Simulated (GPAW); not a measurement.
# Settings that the conductance of a Ag chain with one bond drawn out by 0.6 Å needs

How do the numerical settings move the conductance of a Ag chain with one bond drawn out by 0.6 Å?

Method: GPAW LCAO, PAW setups; Landauer transmission from Green's functions with principal layers (ASE), zero bias, in GPAW 26.7.0.

Most raw output is cut from this account.

### 1. The starting structure

The cell holds 12 atoms: 12 Ag. Cell: a = 9.000 Å, b = 9.000 Å, c = 32.520 Å, α = 90.0°, β = 90.0°, γ = 90.0°. Regions: left lead, 6 atoms (6 Ag); right lead, 6 atoms (6 Ag). Vacuum lies along a and b. The structure is stacked along c, and the current runs across the ab planes.

### 2. The reference run

All settings start at ordinary values; they are then varied in turn, with meshes following the cell where its length changes.

Contents of run.py:

```python
import json
import numpy as np
from ase import Atoms
from ase.transport.calculators import TransportCalculator
from gpaw import GPAW, FermiDirac
from gpaw.lcao.tools import get_lcao_hamiltonian
from scipy.linalg import eigh

# The junction with lead layers at both ends, along the third cell vector
device = Atoms(
    ['Ag', 'Ag', 'Ag', 'Ag', 'Ag', 'Ag', 'Ag', 'Ag', 'Ag', 'Ag', 'Ag', 'Ag'],
    positions=[
        [4.50000, 4.50000, 1.33000],
        [4.50000, 4.50000, 3.99000],
        [4.50000, 4.50000, 6.65000],
        [4.50000, 4.50000, 9.31000],
        [4.50000, 4.50000, 11.97000],
        [4.50000, 4.50000, 14.63000],
        [4.50000, 4.50000, 17.89000],
        [4.50000, 4.50000, 20.55000],
        [4.50000, 4.50000, 23.21000],
        [4.50000, 4.50000, 25.87000],
        [4.50000, 4.50000, 28.53000],
        [4.50000, 4.50000, 31.19000]],
    cell=[[9.0, 0.0, 0.0], [0.0, 9.0, 0.0], [0.0, 0.0, 32.52]],
    pbc=True)

# One principal layer of the lead: the first 4 atoms of the device
lead = Atoms(
    ['Ag', 'Ag', 'Ag', 'Ag'],
    positions=[
        [4.50000, 4.50000, 1.33000],
        [4.50000, 4.50000, 3.99000],
        [4.50000, 4.50000, 6.65000],
        [4.50000, 4.50000, 9.31000]],
    cell=[[9.0, 0.0, 0.0], [0.0, 9.0, 0.0], [0.0, 0.0, 10.64]],
    pbc=True)

settings = dict(mode='lcao', basis='dzp', xc='PBE', h=0.2,
                occupations=FermiDirac(0.1), maxiter=250,
                mixer=dict(beta=0.1, nmaxold=8, weight=100.0),
                convergence=dict(density=0.0001))
energies = np.arange(-2, 2 + 1e-9, 0.05)
eta = 0.0001
n1, n2 = 1, 1
# k and -k transmit alike, so half of the mesh across the current serves
mesh = [(i, j) for i in range(n1) for j in range(n2) if (i, j) <= (-i % n1, -j % n2)]
weights = np.array([1 if (i, j) == (-i % n1, -j % n2) else 2 for i, j in mesh]) / (n1 * n2)

# [... helper functions left out ...]
fermi_lead = ground_state(lead, (1, 1, 11), 'lead.txt')
fermi_device = ground_state(device, (1, 1, 3), 'device.txt')
# [... loop over the mesh left out, but for ...]
        # Shift the lead onto the potential of the device's first layer
        shift = ((H[:, 0, 0] - H0[:, 0, 0]) / S0[0, 0]).real.mean()
# [...]
kT = 8.617333e-5 * 300
bias = [0.1, 0.2, 0.5, 1.0, 1.5, 2.0]
# [... integrals and printing left out ...]
```

Run with:

```console
OMP_NUM_THREADS=1 OPENBLAS_NUM_THREADS=2 python run.py
```

Wall time 56 s (2 threads of Intel Xeon 6975P-C (Granite Rapids), shared host); peak memory 1.2 GiB.

This step gave:

| Item | Value |
| --- | --- |
| conductance | 0.9267 G₀ |
| largest coupling past the next principal layer | 3.56e-5 eV |
| largest misfit of the first principal layer | 0.02560 eV |
| shift that aligns the lead | 5.95e-4 eV |
| basis functions of the junction | 324 |
| basis functions of a principal layer | 108 |
| transmission at the Fermi level (one spin) | 0.9271 |
| open channels of the lead at the Fermi level (one spin) | 1 |

One spin. The transmission, zone mean by energy, zero at the Fermi level:

energy (eV), transmission, zone mean and a bar:
```
    -2.00      0.897 ############################
    -1.85      0.709 ######################
    -1.70      0.229 #######
    -1.60      0.001 
    -1.45      0.000 
    -1.30      0.000 
    -1.15      0.000 
    -1.05      0.021 #
    -0.90      0.624 ###################
    -0.75      0.779 ########################
    -0.60      0.842 ##########################
    -0.50      0.869 ###########################
    -0.35      0.899 ############################
    -0.20      0.918 #############################
    -0.05      0.926 #############################
     0.00      0.927 #############################
     0.05      0.927 #############################
     0.20      0.924 #############################
     0.35      0.920 #############################
     0.50      0.917 #############################
     0.60      0.917 #############################
     0.75      0.920 #############################
     0.90      0.925 #############################
     1.05      0.930 #############################
     1.15      0.934 #############################
     1.30      0.940 #############################
     1.45      0.945 #############################
     1.60      0.950 ##############################
     1.70      0.953 ##############################
     1.85      0.957 ##############################
     2.00      0.962 ##############################
```

Crossings of the lead's bands, unfolded to its shortest repeat. Open channels, zone mean against energy, zero at the Fermi level:

energy (eV), open channels, zone mean and a bar:
```
   -2.000       3.00 ##############################
   -1.800       3.00 ##############################
   -1.600       1.00 ##########
   -1.400       0.00 
   -1.200       0.00 
   -1.000       1.00 ##########
   -0.800       1.00 ##########
   -0.600       1.00 ##########
   -0.400       1.00 ##########
   -0.200       1.00 ##########
    0.000       1.00 ##########
    0.200       1.00 ##########
    0.400       1.00 ##########
    0.600       1.00 ##########
    0.800       1.00 ##########
    1.000       1.00 ##########
    1.200       1.00 ##########
    1.400       1.00 ##########
    1.600       1.00 ##########
    1.800       1.00 ##########
    2.000       1.00 ##########
```

Not self-consistent under bias; the bias window is split evenly. Table of current through one cell, from the zero-bias transmission by bias:

```csv
bias (V),"current through one cell, from the zero-bias transmission (μA)"
0.100,7.18
0.200,14.4
0.500,35.8
1.000,70.9
1.500,105
2.000,134
```

Couplings past the next layer reach 3.6e-5 eV, small enough to drop; the matrix elements of the cell's first layer differ from the bulk lead's by up to 0.026 eV. That layer keeps its own values in the calculation, and only beyond it is the lead taken as perfect. The Fermi levels of lead and junction count from different zeros of potential, one for each periodic cell; with both set to zero, the small remaining shift is what aligns them. By hand: G = 0.9267 × 77.48 μS = 71.8 μS, a resistance of 13.9 kΩ; at 0.1 V a linear junction would pass 7.18 μA, and the integral over the bias window gives 7.18 μA.

### 3. Lead periods between scatterer and principal layer, 8 atoms: buffer = 0

Lead periods next to the scatterer let its potential die away before the semi-infinite lead is joined.

System of this step: Ag chain with one bond drawn out by 0.6 Å. The cell holds 8 atoms: 8 Ag. Its edges and angles: a = 9.000 Å, b = 9.000 Å, c = 21.880 Å, α = 90.0°, β = 90.0°, γ = 90.0°. Regions: left lead, 4 atoms (4 Ag); right lead, 4 atoms (4 Ag). Vacuum lies along a and b. The structure is stacked along c, and the current runs across the ab planes.

Changes to run.py since step 2:

```diff
@@ -10,3 +10,3 @@
 device = Atoms(
-    ['Ag', 'Ag', 'Ag', 'Ag', 'Ag', 'Ag', 'Ag', 'Ag', 'Ag', 'Ag', 'Ag', 'Ag'],
+    ['Ag', 'Ag', 'Ag', 'Ag', 'Ag', 'Ag', 'Ag', 'Ag'],
     positions=[
@@ -16,11 +16,7 @@
         [4.50000, 4.50000, 9.31000],
-        [4.50000, 4.50000, 11.97000],
-        [4.50000, 4.50000, 14.63000],
+        [4.50000, 4.50000, 12.57000],
+        [4.50000, 4.50000, 15.23000],
         [4.50000, 4.50000, 17.89000],
-        [4.50000, 4.50000, 20.55000],
-        [4.50000, 4.50000, 23.21000],
-        [4.50000, 4.50000, 25.87000],
-        [4.50000, 4.50000, 28.53000],
-        [4.50000, 4.50000, 31.19000]],
-    cell=[[9.0, 0.0, 0.0], [0.0, 9.0, 0.0], [0.0, 0.0, 32.52]],
+        [4.50000, 4.50000, 20.55000]],
+    cell=[[9.0, 0.0, 0.0], [0.0, 9.0, 0.0], [0.0, 0.0, 21.88]],
     pbc=True)
@@ -51,3 +47,3 @@
 fermi_lead = ground_state(lead, (1, 1, 11), 'lead.txt')
-fermi_device = ground_state(device, (1, 1, 3), 'device.txt')
+fermi_device = ground_state(device, (1, 1, 4), 'device.txt')
 # [... loop over the mesh left out, but for ...]
```

Elapsed: 39 s, on 2 threads; peak memory 0.91 GiB.

This step gave:

```yaml
conductance: 0.9260 G₀
largest_misfit_of_the_first_principal_layer: 0.5371 eV
shift_that_aligns_the_lead: 8.37e-6 eV
basis_functions_of_the_junction: 216
transmission_at_the_fermi_level_one_spin: 0.9263
```

One spin. Table of transmission, zone mean by energy, zero at the Fermi level:

```csv
energy (eV),"transmission, zone mean"
-2.00,0.906
-1.85,0.710
-1.70,0.227
-1.60,1.5e-5
-1.45,1.2e-7
-1.30,1.3e-7
-1.15,1.3e-7
-1.05,0.0168
-0.90,0.622
-0.75,0.776
-0.60,0.846
-0.50,0.874
-0.35,0.901
-0.20,0.917
-0.05,0.925
0.00,0.926
0.05,0.927
0.20,0.927
0.35,0.926
0.50,0.924
0.60,0.923
0.75,0.923
0.90,0.924
1.05,0.927
1.15,0.930
1.30,0.935
1.45,0.941
1.60,0.947
1.70,0.952
1.85,0.958
2.00,0.964
```

Crossings of the lead's bands, unfolded to its shortest repeat. The open channels, zone mean by energy, zero at the Fermi level:

energy (eV), open channels, zone mean and a bar:
```
    -2.00       3.00 ##############################
    -1.90       3.00 ##############################
    -1.80       3.00 ##############################
    -1.70       1.00 ##########
    -1.55       0.00 
    -1.45       0.00 
    -1.35       0.00 
    -1.25       0.00 
    -1.15       0.00 
    -1.05       1.00 ##########
    -0.90       1.00 ##########
    -0.80       1.00 ##########
    -0.70       1.00 ##########
    -0.60       1.00 ##########
    -0.50       1.00 ##########
    -0.40       1.00 ##########
    -0.25       1.00 ##########
    -0.15       1.00 ##########
    -0.05       1.00 ##########
     0.00       1.00 ##########
     0.05       1.00 ##########
     0.15       1.00 ##########
     0.25       1.00 ##########
     0.40       1.00 ##########
     0.50       1.00 ##########
     0.60       1.00 ##########
     0.70       1.00 ##########
     0.80       1.00 ##########
     0.90       1.00 ##########
     1.05       1.00 ##########
     1.15       1.00 ##########
     1.25       1.00 ##########
     1.35       1.00 ##########
     1.45       1.00 ##########
     1.55       1.00 ##########
     1.70       1.00 ##########
     1.80       1.00 ##########
     1.90       1.00 ##########
     2.00       1.00 ##########
```

Not self-consistent under bias; the bias window is split evenly. The current through one cell, from the zero-bias transmission by bias:

```csv
bias (V),"current through one cell, from the zero-bias transmission (μA)"
0.100,7.17
0.200,14.3
0.500,35.8
1.000,71.1
1.500,105
2.000,135
```

The conductance equals that of the base run to 0.2 %. Couplings past the next layer reach 3.6e-5 eV, small enough to drop; the matrix elements of the cell's first layer differ from the bulk lead's by up to 0.54 eV. That layer keeps its own values in the calculation, and only beyond it is the lead taken as perfect.

### 4. Lead periods between scatterer and principal layer, 10 atoms: buffer = 1

System of this step: Ag chain with one bond drawn out by 0.6 Å. The cell holds 10 atoms: 10 Ag. Its edges and angles: a = 9.000 Å, b = 9.000 Å, c = 27.200 Å, α = 90.0°, β = 90.0°, γ = 90.0°. Regions: left lead, 5 atoms (5 Ag); right lead, 5 atoms (5 Ag). Vacuum lies along a and b. The structure is stacked along c, and the current runs across the ab planes.

Changes to run.py since step 3:

```diff
@@ -10,3 +10,3 @@
 device = Atoms(
-    ['Ag', 'Ag', 'Ag', 'Ag', 'Ag', 'Ag', 'Ag', 'Ag'],
+    ['Ag', 'Ag', 'Ag', 'Ag', 'Ag', 'Ag', 'Ag', 'Ag', 'Ag', 'Ag'],
     positions=[
@@ -16,7 +16,9 @@
         [4.50000, 4.50000, 9.31000],
-        [4.50000, 4.50000, 12.57000],
+        [4.50000, 4.50000, 11.97000],
         [4.50000, 4.50000, 15.23000],
         [4.50000, 4.50000, 17.89000],
-        [4.50000, 4.50000, 20.55000]],
-    cell=[[9.0, 0.0, 0.0], [0.0, 9.0, 0.0], [0.0, 0.0, 21.88]],
+        [4.50000, 4.50000, 20.55000],
+        [4.50000, 4.50000, 23.21000],
+        [4.50000, 4.50000, 25.87000]],
+    cell=[[9.0, 0.0, 0.0], [0.0, 9.0, 0.0], [0.0, 0.0, 27.2]],
     pbc=True)
@@ -47,3 +49,3 @@
 fermi_lead = ground_state(lead, (1, 1, 11), 'lead.txt')
-fermi_device = ground_state(device, (1, 1, 4), 'device.txt')
+fermi_device = ground_state(device, (1, 1, 3), 'device.txt')
 # [... loop over the mesh left out, but for ...]
```

Elapsed: 45 s, on 2 threads; peak memory 1.1 GiB.

This step gave:

* conductance: 0.9263 G₀
* largest misfit of the first principal layer: 0.1015 eV
* shift that aligns the lead: -0.003655 eV
* basis functions of the junction: 270
* transmission at the Fermi level (one spin): 0.9266

One spin. Table of transmission, zone mean by energy, zero at the Fermi level:

```csv
energy (eV),"transmission, zone mean"
-2.00,0.906
-1.85,0.702
-1.70,0.224
-1.60,4.3e-7
-1.45,5.5e-8
-1.30,5.8e-8
-1.15,5.0e-8
-1.05,0.00785
-0.90,0.629
-0.75,0.775
-0.60,0.842
-0.50,0.871
-0.35,0.900
-0.20,0.918
-0.05,0.926
0.00,0.927
0.05,0.927
0.20,0.925
0.35,0.922
0.50,0.920
0.60,0.919
0.75,0.920
0.90,0.923
1.05,0.928
1.15,0.932
1.30,0.938
1.45,0.945
1.60,0.951
1.70,0.954
1.85,0.959
2.00,0.964
```

Crossings of the lead's bands, unfolded to its shortest repeat. The open channels, zone mean by energy, zero at the Fermi level:

```csv
energy (eV),"open channels, zone mean"
-2.000,3
-1.800,3
-1.600,0
-1.400,0
-1.200,0
-1.000,1
-0.800,1
-0.600,1
-0.400,1
-0.200,1
0.000,1
0.200,1
0.400,1
0.600,1
0.800,1
1.000,1
1.200,1
1.400,1
1.600,1
1.800,1
2.000,1
```

Not self-consistent under bias; the bias window is split evenly. Current through one cell, from the zero-bias transmission against bias:

```csv
bias (V),"current through one cell, from the zero-bias transmission (μA)"
0.100,7.18
0.200,14.3
0.500,35.8
1.000,71.0
1.500,105
2.000,134
```

The conductance equals that of the base run to 0.2 %. Couplings past the next layer reach 3.6e-5 eV, small enough to drop; the matrix elements of the cell's first layer differ from the bulk lead's by up to 0.10 eV. That layer keeps its own values in the calculation, and only beyond it is the lead taken as perfect.

### 5. Lead periods between scatterer and principal layer, 16 atoms: buffer = 4

System of this step: Ag chain with one bond drawn out by 0.6 Å. The cell holds 16 atoms: 16 Ag. Its edges and angles: a = 9.000 Å, b = 9.000 Å, c = 43.160 Å, α = 90.0°, β = 90.0°, γ = 90.0°. Regions: left lead, 8 atoms (8 Ag); right lead, 8 atoms (8 Ag). Vacuum lies along a and b. The structure is stacked along c, and the current runs across the ab planes.

Changes to run.py since step 4:

```diff
@@ -10,3 +10,3 @@
 device = Atoms(
-    ['Ag', 'Ag', 'Ag', 'Ag', 'Ag', 'Ag', 'Ag', 'Ag', 'Ag', 'Ag'],
+    ['Ag', 'Ag', 'Ag', 'Ag', 'Ag', 'Ag', 'Ag', 'Ag', 'Ag', 'Ag', 'Ag', 'Ag', 'Ag', 'Ag', 'Ag', 'Ag'],
     positions=[
@@ -17,8 +17,14 @@
         [4.50000, 4.50000, 11.97000],
-        [4.50000, 4.50000, 15.23000],
-        [4.50000, 4.50000, 17.89000],
-        [4.50000, 4.50000, 20.55000],
+        [4.50000, 4.50000, 14.63000],
+        [4.50000, 4.50000, 17.29000],
+        [4.50000, 4.50000, 19.95000],
         [4.50000, 4.50000, 23.21000],
-        [4.50000, 4.50000, 25.87000]],
-    cell=[[9.0, 0.0, 0.0], [0.0, 9.0, 0.0], [0.0, 0.0, 27.2]],
+        [4.50000, 4.50000, 25.87000],
+        [4.50000, 4.50000, 28.53000],
+        [4.50000, 4.50000, 31.19000],
+        [4.50000, 4.50000, 33.85000],
+        [4.50000, 4.50000, 36.51000],
+        [4.50000, 4.50000, 39.17000],
+        [4.50000, 4.50000, 41.83000]],
+    cell=[[9.0, 0.0, 0.0], [0.0, 9.0, 0.0], [0.0, 0.0, 43.16]],
     pbc=True)
@@ -49,3 +55,3 @@
 fermi_lead = ground_state(lead, (1, 1, 11), 'lead.txt')
-fermi_device = ground_state(device, (1, 1, 3), 'device.txt')
+fermi_device = ground_state(device, (1, 1, 2), 'device.txt')
 # [... loop over the mesh left out, but for ...]
```

The job ended after 76 s (2 threads; peak memory 1.6 GiB).

The conductance equals that of the base run to 0.2 %. Couplings past the next layer reach 3.6e-5 eV, small enough to drop; the matrix elements of the cell's first layer differ from the bulk lead's by up to 0.0092 eV. That layer keeps its own values in the calculation, and only beyond it is the lead taken as perfect.

### 6. Varying the lead periods between scatterer and principal layer, 20 atoms: buffer = 6

System of this step: Ag chain with one bond drawn out by 0.6 Å. The cell holds 20 atoms: 20 Ag. Its edges and angles: a = 9.000 Å, b = 9.000 Å, c = 53.800 Å, α = 90.0°, β = 90.0°, γ = 90.0°. Regions: left lead, 10 atoms (10 Ag); right lead, 10 atoms (10 Ag). Vacuum lies along a and b. The structure is stacked along c, and the current runs across the ab planes.

Changes to run.py since step 5:

```diff
@@ -10,3 +10,3 @@
 device = Atoms(
-    ['Ag', 'Ag', 'Ag', 'Ag', 'Ag', 'Ag', 'Ag', 'Ag', 'Ag', 'Ag', 'Ag', 'Ag', 'Ag', 'Ag', 'Ag', 'Ag'],
+    ['Ag', 'Ag', 'Ag', 'Ag', 'Ag', 'Ag', 'Ag', 'Ag', 'Ag', 'Ag', 'Ag', 'Ag', 'Ag', 'Ag', 'Ag', 'Ag', 'Ag', 'Ag', 'Ag', 'Ag'],
     positions=[
@@ -20,4 +20,4 @@
         [4.50000, 4.50000, 19.95000],
-        [4.50000, 4.50000, 23.21000],
-        [4.50000, 4.50000, 25.87000],
+        [4.50000, 4.50000, 22.61000],
+        [4.50000, 4.50000, 25.27000],
         [4.50000, 4.50000, 28.53000],
@@ -27,4 +27,8 @@
         [4.50000, 4.50000, 39.17000],
-        [4.50000, 4.50000, 41.83000]],
-    cell=[[9.0, 0.0, 0.0], [0.0, 9.0, 0.0], [0.0, 0.0, 43.16]],
+        [4.50000, 4.50000, 41.83000],
+        [4.50000, 4.50000, 44.49000],
+        [4.50000, 4.50000, 47.15000],
+        [4.50000, 4.50000, 49.81000],
+        [4.50000, 4.50000, 52.47000]],
+    cell=[[9.0, 0.0, 0.0], [0.0, 9.0, 0.0], [0.0, 0.0, 53.8]],
     pbc=True)
```

It took 2.1 min on 2 threads; peak memory 1.9 GiB.

One spin. Table of transmission, zone mean by energy, zero at the Fermi level:

```csv
energy (eV),"transmission, zone mean"
-2.00,0.898
-1.85,0.721
-1.70,0.233
-1.60,2.0e-7
-1.45,1.0e-8
-1.30,1.0e-8
-1.15,7.2e-9
-1.05,0.0100
-0.90,0.614
-0.75,0.774
-0.60,0.842
-0.50,0.869
-0.35,0.895
-0.20,0.915
-0.05,0.926
0.00,0.927
0.05,0.926
0.20,0.921
0.35,0.917
0.50,0.916
0.60,0.918
0.75,0.922
0.90,0.926
1.05,0.930
1.15,0.933
1.30,0.938
1.45,0.943
1.60,0.948
1.70,0.952
1.85,0.957
2.00,0.962
```

The conductance equals that of the base run to 0.2 %. Couplings past the next layer reach 3.6e-5 eV, small enough to drop; the matrix elements of the cell's first layer differ from the bulk lead's by up to 0.0039 eV. That layer keeps its own values in the calculation, and only beyond it is the lead taken as perfect.

### 7. Convergence in the lead periods between scatterer and principal layer

The runs and the base run on one axis.

This step: convergence of the conductance (GPAW 26.7.0).

The conductance stays at 0.926 G₀ for lead periods between scatterer and principal layer from 0 to 6.

(Continued in part 2 of 3.)

[Logs are printed without paths, hosts, clocks, repeated set-up lines and the standing remarks that a program may print on its own settings, such as how far it seeks lower states.]

[Hosts, paths, dates, database ids (printed as entryN), source tags and the programs' standing remarks are cut or masked in the printed files.]
